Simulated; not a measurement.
# Simulated STM of Cr monolayer on Be(0001), started ferromagnetic, part 3 of 3

Aim: Tersoff-Hamann images and vacuum spectra of Cr monolayer on Be(0001), started ferromagnetic.

Plane-wave DFT, PBE, built-in PAW (the session's first sound run).

So far. Step 2 (Relaxing the slab): The work function of the upper face is 5.70 eV.

## (3) Band densities for the images (continued)

Level of this step: plane-wave DFT, PBE, built-in PAW; Tersoff-Hamann images.

Band density in the ca plane at fractional y = 0.000, with atoms of Be and Cr within 0.2 Å of it.

Values in Å⁻³, 7 rows by 16 columns, each cell a mean:
```
0.0 0.0 0.0 0.1 0.0 0.0 0.0 0.0 0.3 0.7 0.1 0.0 0.0 0.0 0.0 0.0
0.0 0.1 0.0 0.0 0.0 0.0 0.0 0.0 0.1 0.1 0.1 0.0 0.0 0.0 0.0 0.0
0.0 0.1 0.0 0.0 0.0 0.0 0.0 0.0 0.2 0.5 0.1 0.0 0.0 0.0 0.0 0.0
0.0 0.0 0.0 0.1 0.0 0.0 0.0 0.0 0.5 1.3 0.1 0.0 0.0 0.0 0.0 0.0
0.0 0.1 0.0 0.0 0.0 0.0 0.0 0.0 0.1 0.3 0.1 0.0 0.0 0.0 0.0 0.0
0.0 0.1 0.0 0.0 0.0 0.0 0.0 0.0 0.1 0.2 0.1 0.0 0.0 0.0 0.0 0.0
0.0 0.0 0.0 0.1 0.0 0.0 0.0 0.0 0.4 1.1 0.1 0.0 0.0 0.0 0.0 0.0
```
Columns run along c (16.0 Å, from fractional 0.29 to 0.95 of the cell), rows up along a (4.6 Å). Atoms in or near the plane, at fractional coordinates: Be at (0.35, 0.00), Be at (0.35, 0.50), Be at (0.50, 0.00), Be at (0.50, 0.50), Cr at (0.66, 0.00), Cr at (0.66, 0.50).

By hand: a state at energy E under a flat barrier decays with κ = 0.512 √(barrier in eV) Å⁻¹. For the window at +0.05 V the mean barrier is 5.69 − (+0.03) = 5.66 eV, so κ = 1.22 Å⁻¹ for states at the zone centre; the fit gives 1.51 Å⁻¹. It is larger, as for states with momentum along the surface, which decay faster.

Over the biases and setpoints the corrugation runs from 0.0012 to 0.17 Å.

## (4) Varying the input

A run with a changed input: it repeats the earlier run that gave the images with kpoints.mp_grid.grid from [18, 30, 1] to [4, 8, 1]; its output block differs too.

File input.yaml:

```yaml
crystal:
  lattice:
    - [4.58, 0.0, 0.0]
    - [1.145, 1.9831981747, 0.0]
    - [0.0, 0.0, 24.17686]
  atoms:
    - { symbol: Be, position: [0.0, 0.0, 0.3515758457] }
    - { symbol: Be, position: [0.5, 0.0, 0.3515758457] }
    - { symbol: Be, position: [0.33333333, 0.66666667, 0.4257879228] }
    - { symbol: Be, position: [0.83333333, 0.66666667, 0.4257879228] }
    - { symbol: Be, position: [2.02e-08, -2.02e-08, 0.5006256388] }
    - { symbol: Be, position: [0.5000000202, -2.02e-08, 0.5006256388] }
    - { symbol: Be, position: [0.3333333791, 0.6666666209, 0.5761214855] }
    - { symbol: Be, position: [0.8333333791, 0.6666666209, 0.5761214855] }
    - { symbol: Cr, position: [7.14e-08, -7.14e-08, 0.6592025667], spin: 3.0 }
    - { symbol: Cr, position: [0.5000000714, -7.14e-08, 0.6592025667], spin: 3.0 }
magnetization:
  spin_polarized: true
kpoints:
  mp_grid: { grid: [4, 8, 1] }
hamiltonian:
  xc: pbe
scf:
  occupations: { method: fermi_dirac, width: 0.05 }
  convergence: { dr2_threshold: 1.0e-09 }
  n_extra_bands: 22
efield:
  axis: 3
  dipole_correction: true
  ramp_position: 0.97
  ramp_width: 0.06
output:
  band_densities: [{ e_range: [-0.4, 0] }, { e_range: [0, 0.4] }]
  write_potential: true
  write_density: true
  volumetric_format: npy
```

The run is started by

```sh
$ dft run input.yaml --threads 2 --pin off --max-ram 3072MiB --backend cpu --events-out ev --progress --plain --runs-dir out
```

Numbers of over 12 decimals in the logs are rounded to 6 here.

The log of the run:

```text
[...]
Crystal: 10 atoms, lattice volume = 219.600 Å³
Basis set: ecut = 420 eV, 4315 PW (Γ)
Bands: 44, of which v1, the nominal top of the filled ones, is band 22 counted from 1 (21 counted from 0)
Symmetry: 4 space group operations
k-points: 13 of 32 (time reversal used)
[...]
Starting moments: Σ|m| = 6 μB on 2 of 10 sites
[...]
SCF iter   1: F=—  HF=-7501.171925 eV  |F-HF|=—  |Δ(HF+E_count)|=         —  Δρ=1.02e-1 (↑1.02e-1 ↓3.35e-2)  dr2=5.89e1  dr2_m=8.16e0  M=1.428 μB ∫|m|=1.497 μB  β_m=0.39  ethr=3.10e-3  p=-0.000 e·Å  D=-5.33e-7 V/Å  ΔV_dip=0.00 eV  dr2_dipole=1.28e1  V_vac-E_F(+/−)=7.81/7.81 eV  ⟨swp⟩=11.1  Hψ=8567  notcnv=0  defer=112
[...]
SCF iter  14: F=-7494.021904 eV  HF=-7494.021904 eV  |F-HF|=6.37e-11  |Δ(HF+E_count)|=  2.18e-10  Δρ=1.15e-7 (↑7.11e-8 ↓1.15e-7)  dr2=9.31e-11  dr2_m=6.37e-12  M=-0.000 μB ∫|m|=0.000 μB  ethr=1.42e-12  p=-0.019 e·Å  D=-1.58e-2 V/Å  ΔV_dip=0.38 eV  dr2_dipole=4.44e-13  V_vac-E_F(+/−)=5.77/5.39 eV  ⟨swp⟩=14.2  Hψ=8338  notcnv=0
SCF 1 converged in 14 iterations: F = -7494.021904 eV  dr2 = 9.31e-11
[...]
WARN: The output density's exchange-correlation potential varies sharply where the density is thin. Do not read a vacuum level from v_tot or v_xc, or from such a field of the output density. On a cell that repeats whose density bears no net charge and no dipole along the vacuum's axis use v_es (v_loc + v_h of the components); under efield.dipole_correction with no amplitude use v_es + v_field, which holds any externa [...]
SCF converged after 14 iterations
Magnetization: -0.0000 μB (22.0000 up, 22.0000 down)
Absolute magnetization: 0.0000 μB (∫|ρ↑−ρ↓|, with the PAW one-centre terms)
[...]
Per-site moments (μB) at R_I (Å): [(-1.759805665817751e-7, 0.919351), (-1.759805665817751e-7, 0.919351), (-1.0261488351482486e-8, 0.919351), (-1.0261488351482474e-8, 0.919351), (-2.7330550054873382e-8, 0.924382), (-2.7330550054873386e-8, 0.924382), (3.48128376997518e-9, 0.929689), (3.481283769975159e-9, 0.929689), (-4.5076892853688975e-7, 0.944625), (-4.5076892853688975e-7, 0.944625)]
Free energy (F): -7494.021904 eV
[...]
Internal energy: -7493.999751 eV  (E = F + TS)
E sigma→0 (E₀):  -7494.010828 eV
Entropy (-TS):   -0.022153 eV (-2.215 meV/atom)
Fermi energy:    0.932950 eV
Dipole field:    D = -0.015779 V/Å  (p = -0.019149 e·Å, saw-weighted, corrected)
Work function:   Φ+ = 5.7704 eV   Φ− = 5.3889 eV
[...]
--- Band table (eV; the first three rows and the last of 26) ---
  k-point 0 ↑: bands = [... 18 lower, -1.4334, -0.8613, 0.1903, 0.7873, 0.7873, 1.9921, 2.4412, 3.1304, ... 18 higher]
  k-point 1 ↑: bands = [... 18 lower, -0.9278, -0.0706, 0.1600, 0.3647, 1.3146, 1.7601, 1.9092, 2.3707, ... 18 higher]
  k-point 2 ↑: bands = [... 18 lower, -0.1412, 0.3548, 0.3621, 0.5889, 0.9917, 1.0759, 2.6925, 2.7996, ... 18 higher]
  k-point 12 ↓: bands = [... 18 lower, 0.3548, 0.3548, 0.9917, 0.9917, 1.0759, 1.0759, 2.7996, 2.7996, ... 18 higher]
--- Band densities, each state counted as filled ---
  window                                       electrons  max residual (eV)  cut levels
  e_range: [-0.4, 0]                 0.625000 + 0.625000             1.1e-6           0
  e_range: [0, 0.4]                  0.562500 + 0.562500             5.3e-6           0
```

It took 39 s on 2 threads of Arm Neoverse N1, shared host; peak memory 0.59 GiB.

| quantity | this run | earlier run | difference |
| --- | --- | --- | --- |
| work function, upper face (eV) | 5.770 | 5.689 | 0.081 |
| work function, lower face (eV) | 5.389 | 5.273 | 0.12 |
| dipole along the normal (e·Å) | -0.01915 | -0.02088 | 0.0017 |
| decay constant at -0.4 V (Å⁻¹) | 1.465 | 1.493 | -0.028 |
| corrugation at -0.4 V, setpoint from 3 Å (Å) | 0.04958 | 0.03731 | 0.012 |
| corrugation at -0.4 V, setpoint from 3 Å, polarised tip (Å) | 0.04958 | 0.03731 | 0.012 |
| decay constant at +0.4 V (Å⁻¹) | 1.796 | 1.494 | 0.30 |
| corrugation at +0.4 V, setpoint from 3 Å (Å) | 0.1454 | 0.04752 | 0.098 |

What moves beyond 0.01 in its unit (for the dipole 0.5 % and 5e-5 e·Å, for corrugations under 0.1 Å a tenth of their size): decay constant at +0.4 V (+0.302 Å⁻¹), corrugation at +0.4 V, setpoint from 3 Å (+0.0979 Å), dipole along the normal (+0.00173 e·Å), work function, lower face (+0.116 eV) and work function, upper face (+0.0813 eV), among others.

The change shows in the results, which are not taken further.

## (5) A changed input: efield.amplitude = -0.1

Another changed input: it repeats the earlier run that gave the images with efield.amplitude to -0.1; its output block differs too.

input.yaml, as its differences from that of step 4:

```diff
@@ -19,3 +19,3 @@
 kpoints:
-  mp_grid: { grid: [4, 8, 1] }
+  mp_grid: { grid: [18, 30, 1] }
 hamiltonian:
@@ -31,2 +31,3 @@
   ramp_width: 0.06
+  amplitude: -0.1
 output:
```

The log of the run:

```text
[...]
Crystal: 10 atoms, lattice volume = 219.600 Å³
Basis set: ecut = 420 eV, 4315 PW (Γ)
Bands: 44, of which v1, the nominal top of the filled ones, is band 22 counted from 1 (21 counted from 0)
Symmetry: 2 space group operations
k-points: 272 of 540 (time reversal used)
[...]
Starting moments: Σ|m| = 6 μB on 2 of 10 sites
[...]
SCF iter   1: F=—  HF=-7501.273418 eV  |F-HF|=—  |Δ(HF+E_count)|=         —  Δρ=1.03e-1 (↑1.03e-1 ↓3.39e-2)  dr2=6.04e1  dr2_m=8.32e0  M=1.395 μB ∫|m|=1.461 μB  β_m=0.39  ethr=3.10e-3  p=-0.054 e·Å  D=-4.44e-2 V/Å  ΔV_dip=1.07 eV  dr2_dipole=1.48e1  V_vac-E_F(+/−)=7.30/8.45 eV  ⟨swp⟩=11.5  Hψ=182247  notcnv=0  defer=2457
[...]
SCF iter  14: F=-7493.880300 eV  HF=-7493.880300 eV  |F-HF|=5.18e-11  |Δ(HF+E_count)|=  3.52e-10  Δρ=4.90e-8 (↑4.59e-8 ↓4.90e-8)  dr2=4.46e-11  dr2_m=2.27e-12  M=0.000 μB ∫|m|=0.000 μB  ethr=1.00e-12  p=-0.074 e·Å  D=-6.10e-2 V/Å  ΔV_dip=1.47 eV  dr2_dipole=1.57e-11  V_vac-E_F(+/−)=5.11/5.86 eV  ⟨swp⟩=15.9  Hψ=175417  notcnv=0
SCF 1 converged in 14 iterations: F = -7493.880300 eV  dr2 = 4.46e-11
[...]
SCF converged after 14 iterations
[...]
Magnetization: 0.0000 μB (22.0000 up, 22.0000 down)
Absolute magnetization: 0.0000 μB (∫|ρ↑−ρ↓|, with the PAW one-centre terms)
[...]
Per-site moments (μB) at R_I (Å): [(-1.3386094303295555e-7, 0.919351), (-1.3386094303295555e-7, 0.919351), (-4.827978857336209e-8, 0.919351), (-4.82797885733621e-8, 0.919351), (-6.17971550231505e-8, 0.924382), (-6.17971550231505e-8, 0.924382), (-7.765872922409093e-8, 0.929689), (-7.76587292240909e-8, 0.929689), (6.324343113778226e-7, 0.944625), (6.324343113778226e-7, 0.944625)]
Free energy (F): -7493.880300 eV
[...]
Internal energy: -7493.854062 eV  (E = F + TS)
E sigma→0 (E₀):  -7493.867181 eV
Entropy (-TS):   -0.026238 eV (-2.624 meV/atom)
Fermi energy:    0.999297 eV
Dipole field:    D = -0.060984 V/Å  (p = -0.074010 e·Å, saw-weighted, corrected)
Work function:   not extracted (applied field tilts the vacuum); planar V_es + V_field profile in the machine report
[...]
--- Band table (eV; the first three rows and the last of 544) ---
  k-point 0 ↑: bands = [... 18 lower, -1.4419, -0.8997, 0.1437, 0.7261, 0.7264, 2.0001, 2.4208, 3.1513, ... 18 higher]
  k-point 1 ↑: bands = [... 18 lower, -1.4057, -0.8392, 0.1446, 0.6903, 0.7647, 1.9991, 2.3682, 3.0954, ... 18 higher]
  k-point 2 ↑: bands = [... 18 lower, -1.2787, -0.6592, 0.1443, 0.5873, 0.8796, 1.9894, 2.2214, 2.9230, ... 18 higher]
  k-point 271 ↓: bands = [... 18 lower, 0.3011, 0.3011, 0.9891, 0.9891, 1.0684, 1.0684, 2.8130, 2.8130, ... 18 higher]
--- Band densities, each state counted as filled ---
  window                                       electrons  max residual (eV)  cut levels
  e_range: [-0.4, 0]                 0.759259 + 0.759259             3.4e-6           0
  e_range: [0, 0.4]                  0.629630 + 0.629630             1.1e-5           0
```

Wall time 13 min (2 threads); peak memory 2.5 GiB; 26 min of CPU time.

This step gave:

```
energy at zero smearing  : -7493.8672 eV
dipole along the normal  : -0.07401 e·Å
decay constant at -0.4 V : 1.468 Å⁻¹
decay constant at +0.4 V : 1.468 Å⁻¹
```

Tip height over the top atom over a1 and a2. Constant current at the density 2.558e-05 e/Å^3, sample bias -0.4 V.

Ten even steps from '_' (2.978 Å) to '@' (3.017 Å):
```
____::==++++--..____::==++++--..
....::==++++==::....::==++++==::
::::--==++++++==::::--==++++++==
==--====++****++==--====++****++
++++++++++******++++++++++******
####**********######**********##
##%%%%##******####%%%%##******##
%%@@@@%%##****##%%@@@@%%##****##
##@@@@@@##**++**##@@@@@@##**++**
##%%@@@@%%**++++##%%@@@@%%**++++
++##@@@@%%**====++##@@@@%%**====
==**%%@@%%++----==**%%@@%%++----
::==##%%##++--..::==##%%##++--..
..--++####++::....--++####++::..
__..==****++::____..==****++::__
__..--++**++--..__..--++**++--..
```
Columns: a1 from 0 to 0.938; rows upwards: a2 from 0 to 0.938.

Tip height over the top atom over a1 and a2. Constant current at the density 2.558e-05 e/Å^3, sample bias -0.4 V, tip polarisation 0.4 along the up spin.

Values in Å, 16 rows by 16 columns:
```
2.980 2.981 2.988 2.996 3.001 3.000 2.993 2.985 2.980 2.981 2.988 2.996 3.001 3.000 2.993 2.985
2.984 2.983 2.988 2.995 3.000 3.001 2.996 2.989 2.984 2.983 2.988 2.995 3.000 3.001 2.996 2.989
2.989 2.987 2.990 2.995 3.000 3.001 2.999 2.994 2.989 2.987 2.990 2.995 3.000 3.001 2.999 2.994
2.995 2.993 2.994 2.997 3.000 3.002 3.002 2.999 2.995 2.993 2.994 2.997 3.000 3.002 3.002 2.999
3.001 3.000 2.999 3.000 3.001 3.003 3.004 3.003 3.001 3.000 2.999 3.000 3.001 3.003 3.004 3.003
3.006 3.006 3.005 3.003 3.003 3.004 3.005 3.006 3.006 3.006 3.005 3.003 3.003 3.004 3.005 3.006
3.009 3.011 3.010 3.008 3.005 3.004 3.005 3.007 3.009 3.011 3.010 3.008 3.005 3.004 3.005 3.007
3.010 3.014 3.014 3.011 3.007 3.004 3.004 3.006 3.010 3.014 3.014 3.011 3.007 3.004 3.004 3.006
3.009 3.014 3.016 3.014 3.009 3.003 3.001 3.004 3.009 3.014 3.016 3.014 3.009 3.003 3.001 3.004
3.006 3.013 3.017 3.015 3.010 3.003 2.998 3.000 3.006 3.013 3.017 3.015 3.010 3.003 2.998 3.000
3.001 3.009 3.015 3.015 3.010 3.002 2.995 2.995 3.001 3.009 3.015 3.015 3.010 3.002 2.995 2.995
2.995 3.004 3.011 3.014 3.010 3.001 2.993 2.990 2.995 3.004 3.011 3.014 3.010 3.001 2.993 2.990
2.988 2.997 3.007 3.011 3.008 3.000 2.990 2.985 2.988 2.997 3.007 3.011 3.008 3.000 2.990 2.985
2.983 2.991 3.001 3.007 3.007 2.999 2.989 2.982 2.983 2.991 3.001 3.007 3.007 2.999 2.989 2.982
2.979 2.985 2.995 3.003 3.005 2.999 2.989 2.981 2.979 2.985 2.995 3.003 3.005 2.999 2.989 2.981
2.978 2.982 2.991 2.999 3.003 2.999 2.991 2.982 2.978 2.982 2.991 2.999 3.003 2.999 2.991 2.982
```
Columns: a1 from 0 to 0.938; rows upwards: a2 from 0 to 0.938.

Tip height over the top atom over a1 and a2. Constant current at the density 2.746e-05 e/Å^3, sample bias +0.4 V.

Ten even steps from '_' (2.973 Å) to '@' (3.019 Å):
```
__..--**%%##++::__..--**%%##++::
....--**%%%%**--....--**%%%%**--
::..--**%%@@%%++::..--**%%@@%%++
--::--**%%@@%%**--::--**%%@@%%**
++--==**%%@@@@##++--==**%%@@@@##
**++++**%%@@@@%%**++++**%%@@@@%%
##**++**##@@@@%%##**++**##@@@@%%
##******##%%%%%%##******##%%%%%%
####******##########******######
********************************
++********++==++++********++==++
==++******++----==++******++----
::==**##**++--..::==**##**++--..
..--++##**++::....--++##**++::..
__::++####++--____::++####++--__
__..==**%%**==..__..==**%%**==..
```
Columns: a1 from 0 to 0.938; rows upwards: a2 from 0 to 0.938.

Tip height over the top atom over a1 and a2. Constant current at the density 2.746e-05 e/Å^3, sample bias +0.4 V, tip polarisation 0.4 along the up spin.

Ten even steps from '_' (2.973 Å) to '@' (3.019 Å):
```
__..--**%%##++::__..--**%%##++::
....--**%%%%**--....--**%%%%**--
::..--**%%@@%%++::..--**%%@@%%++
--::--**%%@@%%**--::--**%%@@%%**
++--==**%%@@@@##++--==**%%@@@@##
**++++**%%@@@@%%**++++**%%@@@@%%
##**++**##@@@@%%##**++**##@@@@%%
##******##%%%%%%##******##%%%%%%
####******##########******######
********************************
++********++==++++********++==++
==++******++----==++******++----
::==**##**++--..::==**##**++--..
..--++##**++::....--++##**++::..
__::++####++--____::++####++--__
__..==**%%**==..__..==**%%**==..
```
Columns: a1 from 0 to 0.938; rows upwards: a2 from 0 to 0.938.

| quantity | this run | earlier run | difference |
| --- | --- | --- | --- |
| dipole along the normal (e·Å) | -0.07401 | -0.02088 | -0.053 |
| decay constant at -0.4 V (Å⁻¹) | 1.468 | 1.493 | -0.025 |
| corrugation at -0.4 V, setpoint from 3 Å (Å) | 0.03846 | 0.03731 | 0.0011 |
| corrugation at -0.4 V, setpoint from 3 Å, polarised tip (Å) | 0.03846 | 0.03731 | 0.0011 |
| decay constant at +0.4 V (Å⁻¹) | 1.468 | 1.494 | -0.026 |
| corrugation at +0.4 V, setpoint from 3 Å (Å) | 0.04647 | 0.04752 | -0.0011 |

The applied field differs between the two, so the dipoles differ in any case.

Besides the dipole, what moves beyond 0.01 in its unit (for the dipole 0.5 % and 5e-5 e·Å, for corrugations under 0.1 Å a tenth of their size): decay constant at +0.4 V (-0.0264 Å⁻¹) and decay constant at -0.4 V (-0.0254 Å⁻¹).

## (6) What came out

```yaml
work_function: 5.69 eV
filled_states_sample_bias_minus_0p05_v_setpoint_the_mean_density_at_3_a: corrugation 0.17 Å, highest 1.1 Å off the nearest upper atom (Cr)
filled_states_sample_bias_minus_0p05_v_setpoint_the_mean_density_at_5_a: corrugation 0.032 Å, highest 1.1 Å off the nearest upper atom (Cr)
filled_states_sample_bias_minus_0p4_v_setpoint_the_mean_density_at_3_a: corrugation 0.037 Å, highest 1.2 Å off the nearest upper atom (Cr)
filled_states_sample_bias_minus_0p4_v_setpoint_the_mean_density_at_5_a: corrugation 0.0046 Å, too flat to name a site
filled_states_sample_bias_minus_1p2_v_setpoint_the_mean_density_at_3_a: corrugation 0.0019 Å, too flat to name a site
filled_states_sample_bias_minus_1p2_v_setpoint_the_mean_density_at_5_a: corrugation 0.0012 Å, too flat to name a site
empty_states_sample_bias_plus_0p05_v_setpoint_the_mean_density_at_3_a: corrugation 0.082 Å, highest 1.1 Å off the nearest upper atom (Cr)
empty_states_sample_bias_plus_0p05_v_setpoint_the_mean_density_at_5_a: corrugation 0.0095 Å, too flat to name a site
empty_states_sample_bias_plus_0p4_v_setpoint_the_mean_density_at_3_a: corrugation 0.048 Å, highest over Be
empty_states_sample_bias_plus_0p4_v_setpoint_the_mean_density_at_5_a: corrugation 0.0063 Å, too flat to name a site
empty_states_sample_bias_plus_1p2_v_setpoint_the_mean_density_at_3_a: corrugation 0.080 Å, highest over Cr
empty_states_sample_bias_plus_1p2_v_setpoint_the_mean_density_at_5_a: corrugation 0.018 Å, highest over Cr
```

In words: The bright spots lie over a site between the upper atoms in the filled states and over a site between the upper atoms or, by bias and height, over Be or, by bias and height, over Cr in the empty states, with corrugations from 0.0012 to 0.17 Å. Between 3 and 5 Å the density falls as exp(−2κz) with κ from 1.32 to 1.65 Å⁻¹, so the current drops by a factor of 14 to 27 per ångström. Windows of 0.1 eV or less hold few states of the mesh, so their images are sensitive to sampling. The Tersoff-Hamann model takes an s-wave tip and leaves out forces between tip and sample. The in-plane cell was held at the value typed in, not relaxed. The magnetic order is the one reached from the typed start; other orders were not compared.

[Logs are printed without paths, hosts, clocks, repeated set-up lines and the standing remarks that a program may print on its own settings, such as how far it seeks lower states.]

[Hosts, paths, dates, database ids (printed as entryN), source tags and the programs' standing remarks are cut or masked in the printed files.]
